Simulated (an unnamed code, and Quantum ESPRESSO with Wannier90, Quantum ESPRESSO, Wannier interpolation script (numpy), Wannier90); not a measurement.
## 1T FeS2 monolayer in the unnamed code and in Quantum ESPRESSO with Wannier90

Aim: run one cell of 1T FeS2 monolayer through two programs and see how far the Hall conductivities agree.

Calculated with the unnamed code, and Quantum ESPRESSO with Wannier90; PBE, plane waves, spinors with spin–orbit coupling; Wannier interpolation.

Most raw output is cut from this account.

## 1. Starting point

The cell holds 3 atoms: 1 Fe and 2 S. Cell: a = 3.252 Å, b = 3.252 Å, c = 15.740 Å, α = 90.0°, β = 90.0°, γ = 120.0°. own sheet built from covalent radii, 13 A of vacuum; start for a relaxation. Vacuum lies along c.

 

## 2. Coarse relaxation

The built sheet is only a guess, so atoms and in-plane cell are relaxed first, cheaply: no spin–orbit coupling and a coarse mesh. The height of the cell is held.

File input.yaml:

```yaml
crystal:
  lattice:
    - [3.25164, 0.0, 0.0]
    - [-1.62582, 2.816003, 0.0]
    - [0.0, 0.0, 15.74]
  atoms:
    - { symbol: Fe, position: [0.0, 0.0, 0.5], spin: 4.0 }
    - { symbol: S, position: [0.33333333, 0.66666667, 0.58688119] }
    - { symbol: S, position: [0.66666667, 0.33333333, 0.41311881] }
magnetization:
  spin_polarized: true
kpoints:
  mp_grid: { grid: [6, 6, 1] }
scf:
  occupations: { method: fermi_dirac, width: 0.05 }
  max_iter: 100
hamiltonian:
  xc: pbe
relax:
  adjacent_minimum: "off"
  f_tol: 0.05
  max_steps: 40
  cell: { fix: [c, alpha, beta] }
```

On the command line:

```sh
dft run input.yaml --threads 4 --pin off --max-ram 10240MiB --backend cpu --events-out ev --progress --plain --runs-dir out
```

Run time: 4.9 s. Hardware: 4 threads of Arm Neoverse V2, shared host; peak memory 0.42 GiB.

Relaxation path:

```csv
step,energy less that of the first step (eV),largest force component (eV/Å),pressure (GPa),volume (Å³)
1,0.0000,0.7105,-2.05,144.13
2,-0.0492,0.2175,-0.83,142.23
3,-0.0586,0.0455,0.02,139.58
4,-0.0591,0.0103,0.01,139.03
5*,-0.0588,0.0104,0.01,139.03
```

Relaxation steps marked * repeat the geometry before them on a plane-wave basis chosen anew for their cell, so energy and pressure can jump there.

Forces are held to the 12 operations that the run works with; a distortion that breaks them can't arise in this run.

```csv
cell as run,before,after,change
a (Å),3.252,3.194,-1.8 %
b (Å),3.252,3.194,-1.8 %
```

The atoms that moved most (Å, along periodic axes as changes of fractional coordinates times the final cell, across vacuum about the mean position):

```csv
atom,dx,dy,dz,length
S2,0.000,0.000,-0.036,0.036
S3,0.000,0.000,0.036,0.036
```

The relaxed structure:

```cif
data_structure
_symmetry_space_group_name_H-M 'P 1'
_symmetry_Int_Tables_number 1
_cell_length_a 3.1937
_cell_length_b 3.1937
_cell_length_c 15.7400
_cell_angle_alpha 90.000
_cell_angle_beta 90.000
_cell_angle_gamma 120.000
_cell_volume 139.03
loop_
_atom_site_label
_atom_site_type_symbol
_atom_site_fract_x
_atom_site_fract_y
_atom_site_fract_z
_atom_site_occupancy
Fe1 Fe 0.00000 0.00000 0.50000 1
S2 S 0.33333 0.66667 0.58462 1
S3 S 0.66667 0.33333 0.41538 1
```

## 3. Relaxation

A finer mesh and a tighter force limit finish the relaxation; a new start also renews the basis for the changed cell.

input.yaml, the sections that differ from step 2:

```yaml
crystal:
  lattice:
    - [3.1936695151, 0.0, 0.0]
    - [-1.5968347575, 2.7657989314, 0.0]
    - [0.0, 0.0, 15.74]
  atoms:
    - { symbol: Fe, position: [0.0, 0.0, 0.5], spin: 4.0 }
    - { symbol: S, position: [0.3333333333, 0.6666666667, 0.5846201504] }
    - { symbol: S, position: [0.6666666667, 0.3333333333, 0.4153798496] }
kpoints:
  mp_grid: { grid: [9, 9, 1] }
relax:
  adjacent_minimum: "off"
  f_tol: 0.01
  max_steps: 60
  cell: { fix: [c, alpha, beta] }
# magnetization, scf, hamiltonian: as in step 2
```

Wall time 5.3 s (4 threads); peak memory 0.46 GiB.

Step by step:

```csv
step,energy less that of the first step (eV),largest force component (eV/Å),pressure (GPa),volume (Å³)
1,0.0000,0.0109,0.09,139.03
2,-0.0001,0.0101,0.04,139.38
3,-0.0001,0.0056,-0.01,139.53
4*,-0.0002,0.0056,-0.01,139.53
```

Relaxation steps marked * repeat the geometry before them on a plane-wave basis chosen anew for their cell, so energy and pressure can jump there.

Forces are held to the 12 operations that the run works with; a distortion that breaks them can't arise in this run.

```csv
cell as run,before,after,change
a (Å),3.194,3.199,+0.2 %
b (Å),3.194,3.199,+0.2 %
```

The relaxed structure:

```xyz
3
Lattice="3.1994 0.0000 0.0000 -1.5997 2.7707 0.0000 0.0000 0.0000 15.7400" Properties=species:S:1:pos:R:3
Fe    0.0000    0.0000    7.8700
S     0.0000    1.8472    9.2005
S     1.5997    0.9236    6.5395
```

The relaxations use PAW potentials, the runs below norm-conserving ones.

## 4. Self-consistent run, the unnamed code

Anomalous and spin Hall currents need spin–orbit coupling here, so the states are spinors from the start. The run fixes the density and the energy scale for the windows of the Wannier step. With the coupling on, the direction of the moments lowers the symmetry and decides which components may be finite. A path through the zone is solved too, as a test for the model.

Starting order: parallel moments, majority spin along (0.00, 0.00, 1.00).

File input.yaml:

```yaml
crystal:
  lattice:
    - [3.199383901, 0.0, 0.0]
    - [-1.5996919505, 2.7707477348, 0.0]
    - [0.0, 0.0, 15.74]
  atoms:
    - { symbol: Fe, position: [0.0, 0.0, 0.5], spin: 4.0, spin_axis: [0.0, 0.0, 1.0] }
    - { symbol: S, position: [0.3333333333, 0.6666666667, 0.5845316685] }
    - { symbol: S, position: [0.6666666667, 0.3333333333, 0.4154683315] }
kpoints:
  mp_grid: { grid: [8, 8, 1] }
  band_path:
    path:
      - [0.0, 0.0, 0.0]
      - [0.5, 0.0, 0.0]
      - [0.3333333333, 0.3333333333, 0.0]
      - [0.0, 0.0, 0.0]
    npoints: 15
scf:
  occupations: { method: fermi_dirac, width: 0.05 }
  n_extra_bands: 10
  max_iter: 120
hamiltonian:
  xc: pbe
  pseudopotentials: { kind: nc_fr }
magnetization:
  noncollinear: true
  spin_orbit: true
basis:
  ecutwfc: 980.0
output:
  write_bands: true
  eigenvalues: true
checkpoint:
  write: ck
```

It took 52 s on 4 threads; peak memory 1.6 GiB.

Numbers from this step:

* Fermi energy: -0.2388 eV
* magnetization: 1.820 μB

The run ends ferromagnetic, in the typed pattern.

The cutoff lies under the one recommended for these potentials, to save time; total energies need not be converged at it.

## 5. Topological invariants

The run restarts from the converged density, follows the filled states over planes of the zone, and reads parities where the symmetry of the state allows it.

input.yaml, the sections that differ from step 4:

```yaml
kpoints:
  mp_grid: { grid: [8, 8, 1] }
checkpoint:
  read: ck
output:
  topological_invariants: true
# crystal, scf, hamiltonian, magnetization, basis: as in step 4
```

Elapsed: 34 s, on 4 threads; peak memory 1.6 GiB.

Planes of the zone:

```csv
normal,place,result
b3,centre,bands touch or are unresolved
```

The lowest 28 bands and the next ones touch, or come too close for this mesh to tell, so no index of the whole zone is read.

## 6. Overlaps and projections

The dense sums are done on a tight-binding model made from this coarse mesh. The frozen window covers the Fermi energy, where the model has to be best; the outer window reaches high to give the trial orbitals states to project on.

Trial orbitals: Fe 4s, Fe 3d, S 3s and S 3p (28 spinor functions). The windows are counted from the Fermi energy of the run before: outer to 12.0 eV above it, frozen to 3.0 eV.

input.yaml, the sections that differ from step 5:

```yaml
checkpoint:
  read: ck
  post_process_only: true
output:
  wannier:
    kmesh: [5, 5, 1]
    projections:
      - { species: Fe, l: s, shell: 4 }
      - { species: Fe, l: d, shell: 3 }
      - { species: S, l: s, shell: 3 }
      - { species: S, l: p, shell: 3 }
    seedname: w
    disentanglement:
      window: [-15.36, 11.75]
      frozen_window: [-15.36, 2.76]
      conv_tol: 1.0e-07
      mix: 1.0
    minimise: true
    conv_tol: 1.0e-05
    max_iter: 1500
    write_tb: true
    ahc: { kmesh: [15, 15, 1], sigma_tolerance_s_per_cm: 50.0 }
# crystal, kpoints, scf, hamiltonian, magnetization, basis: as in step 5
```

It took 36 s on 4 threads; peak memory 1.3 GiB.

This step gave:

```yaml
gauge_invariant_spread: 25.76 Å²
total_spread: 31.67 Å²
line_searches_of_the_spread: 47
subspace_iterations: 801
```

The run warns that some states missed the solver's threshold; the test on the path below shows whether that reached the model.

## 7. Berry-phase sums

The Berry curvature peaks sharply where spin–orbit coupling splits states near the Fermi energy, so the sum is repeated on finer meshes, and a temperature smooths the occupation step.

A script picks the subspace from the projections, lowers the spread by a short descent, and takes spin and orbital operators from the orthonormalised projections. Pairs of states closer than 0.02 eV are damped in the spin and orbital sums (the key broadening serves the optics alone). Meshes are rounded to multiples of the Wannier mesh, and the results are averaged over the point group, which imposes its zeros and equalities. The tops of the windows are set anew from the energies on the Wannier mesh. The cell holds 15.7 Å along the normal, vacuum included. Logs give S/cm of that cell; tables and results give the sheet's conductance, and components with a current or field along the normal have no meaning. The axis is that of the majority spin, which the programs print as a positive magnetization.

File berry.in:

```
seed = w
model = projections
fermi_energy = -0.23876
temperature = 100
threads = 4
electrons = 20
moments = 0.000 -0.000 1.633  0.000 0.000 0.084  0.000 -0.000 0.084
meshes = 60 60 1  125 125 1  190 190 1
reduce_mesh = true
outer_window = -15.36 11.72
frozen_window = -15.36 2.76
subspace_iterations = 15
spread_steps = 150
start = atomic
broadening = 0.2
plane = -0.5 -0.5 -0.0  1 0 0  0 1 0
plane_points = 61
node_window = 0.2
node_mesh = 14
tight_binding_limit = true
bands_file = bands.tsv
path = 0 0 0  0.5 -0 -0  0.33333333 0.33333333 -0  0 0 0
check_window = 1.5
```

On the command line:

```sh
python berry.py berry.in
```

The job ended after 8.6 s (4 threads; peak memory 0.15 GiB).

The model follows the run's bands within 1.5 eV of the Fermi energy to 17 meV r.m.s. and 60 meV at worst, inside the 50 and 400 meV that were set as limits.

On the meshes from coarse to fine the Hall conductance at 100 K reads -0.405, -0.394 and -0.397 e²/h. The last step changes it by under 1 %, so at the Fermi energy the sum has settled for this model.

On the meshes from coarse to fine the spin Hall component z:xy at 100 K reads 0.221, 0.219 and 0.221 (hbar/e) e²/h. The last step changes it by under 1 %, so at the Fermi energy the sum has settled for this model.

T = 100 K, mesh [190, 190, 1]. The anomalous Hall conductivity, xy by shift of the Fermi energy, zero at the neutral filling:

shift of the Fermi energy (eV), anomalous Hall conductivity, xy (e²/h) and a bar from the least value:
```
    -1.50       1.09 ##############################
    -1.35       0.57 #########################
    -1.20       0.34 ######################
    -1.05       0.26 #####################
    -0.95       0.09 ####################
    -0.80       0.02 ###################
    -0.65      -0.03 ##################
    -0.50       1.01 #############################
    -0.35      -0.03 ##################
    -0.20      -0.16 #################
    -0.05      -0.30 ################
     0.00      -0.40 ###############
     0.05      -0.54 #############
     0.20       0.09 ####################
     0.35      -1.79 
     0.50       0.13 ####################
     0.65       0.00 ###################
     0.80       0.00 ###################
     0.95       0.01 ###################
     1.05      -0.01 ###################
     1.20       0.04 ###################
     1.35       0.01 ###################
     1.50      -0.41 ##############
```

T = 100 K, mesh [190, 190, 1]. The spin Hall conductivity, z:xy by shift of the Fermi energy, zero at the neutral filling:

```csv
shift of the Fermi energy (eV),"spin Hall conductivity, z:xy ((hbar/e) e²/h)"
-1.50,0.113
-1.40,0.11
-1.30,-0.092
-1.20,-0.045
-1.10,-0.006
-1.00,-0.024
-0.90,-0.032
-0.80,-0.038
-0.65,-0.056
-0.55,-0.185
-0.45,-0.355
-0.35,-0.041
-0.25,0.013
-0.15,0.08
-0.05,0.153
0.00,0.221
0.05,0.319
0.15,0.185
0.25,0.119
0.35,-0.773
0.45,0.008
0.55,0.009
0.65,-0.01
0.80,-0.009
0.90,-0.077
1.00,-0.004
1.10,-0.004
1.20,-0.018
1.30,-0.003
1.40,0.037
1.50,0.042
```

## 8. Self-consistent run, Quantum ESPRESSO

The second program starts from the same cell and the same pattern of moments (typed as fractions of the valence charge, somewhat larger).

Starting order: parallel moments, majority spin along (0.00, 0.00, 1.00).

File scf.in:

```
&control
  calculation = 'scf', prefix = 'w', outdir = './tmp', pseudo_dir = './pseudo'
/
&system
  ibrav = 0, nat = 3, ntyp = 2
  ecutwfc = 77
  occupations = 'smearing', smearing = 'fd', degauss = 0.003675
  nbnd = 39
  noncolin = .true., lspinorb = .true.
  starting_magnetization(1) = 0.375, angle1(1) = 0.0000, angle2(1) = 0.0000
/
&electrons
  conv_thr = 1e-09, mixing_beta = 0.4, mixing_mode = 'plain', electron_maxstep = 100
/
CELL_PARAMETERS angstrom
 3.19938390 -0.00000000 -0.00000000
 -1.59969195 2.77074773 0.00000000
 -0.00000000 -0.00000000 15.74000000
ATOMIC_SPECIES
 Fe 1.0 Fe.upf
 S 1.0 S.upf
ATOMIC_POSITIONS crystal
 Fe -0.00000000 0.00000000 0.50000000
 S 0.33333333 0.66666667 0.58453167
 S 0.66666667 0.33333333 0.41546833
K_POINTS automatic
 8 8 1 0 0 0
```

On the command line:

```sh
OMP_NUM_THREADS=1 mpirun -n 4 pw.x -nk 4 -in scf.in > scf.out
```

Read from the output:

```yaml
fermi_energy: -0.2374 eV
magnetization: 0, 0, 1.82 μB
absolute_magnetization: 1.9 μB
```

The run ends ferromagnetic, in the typed pattern.

## 9. States on the Wannier mesh

This interface needs every point of a uniform mesh, without symmetry, and many empty states for the outer window.

File nscf.in:

```
&control
  calculation = 'nscf', prefix = 'w', outdir = './tmp', pseudo_dir = './pseudo', verbosity = 'low'
/
&system
  ibrav = 0, nat = 3, ntyp = 2
  ecutwfc = 77
  occupations = 'smearing', smearing = 'fd', degauss = 0.003675
  nbnd = 102
  noncolin = .true., lspinorb = .true.
  starting_magnetization(1) = 0.375, angle1(1) = 0.0000, angle2(1) = 0.0000
  nosym = .true., noinv = .true.
/
&electrons
  conv_thr = 1e-09, mixing_beta = 0.4, mixing_mode = 'plain', electron_maxstep = 100, diago_full_acc = .true.
/
CELL_PARAMETERS angstrom
 3.19938390 -0.00000000 -0.00000000
 -1.59969195 2.77074773 0.00000000
 -0.00000000 -0.00000000 15.74000000
ATOMIC_SPECIES
 Fe 1.0 Fe.upf
 S 1.0 S.upf
ATOMIC_POSITIONS crystal
 Fe -0.00000000 0.00000000 0.50000000
 S 0.33333333 0.66666667 0.58453167
 S 0.66666667 0.33333333 0.41546833
K_POINTS crystal
25
 0.0000000000 0.0000000000 0.0000000000 0.04000000
 0.0000000000 0.2000000000 0.0000000000 0.04000000
 0.0000000000 0.4000000000 0.0000000000 0.04000000
 ... (the rest of the uniform mesh)
```

On the command line:

```sh
OMP_NUM_THREADS=1 mpirun -n 4 pw.x -nk 4 -in nscf.in > nscf.out
```

## 10. Overlaps, projections and spin matrices

Overlaps between neighbouring points give spreads and the position operator; the spin matrices serve the spin current.

File pw2wan.in:

```
&inputpp
  outdir = './tmp', prefix = 'w', seedname = 'w'
  write_mmn = .true., write_amn = .true., write_spn = .true., spn_formatted = .true.
/
```

On the command line:

```sh
OMP_NUM_THREADS=1 mpirun -n 4 pw2wannier90.x -in pw2wan.in > pw2wannier90.out
```

(Continued in part 2 of 2.)

[Logs and program files are shortened in this print: banners, set-up blocks, solver, clock and traceback lines can be left out without a mark of their own.]

[Logs are printed without paths, hosts, clocks, repeated set-up lines and the standing remarks that a program may print on its own settings, such as how far it seeks lower states.]

[Hosts, paths, dates, database ids (printed as entryN), source tags and the programs' standing remarks are cut or masked in the printed files.]

[Where a cell is said to come from a database of computed structures, the database is the Materials Project.]

[Lattice constants of own cells that a recipe calls measured were typed without a cited source.]

[This study's Quantum ESPRESSO runs used version 7.5.]
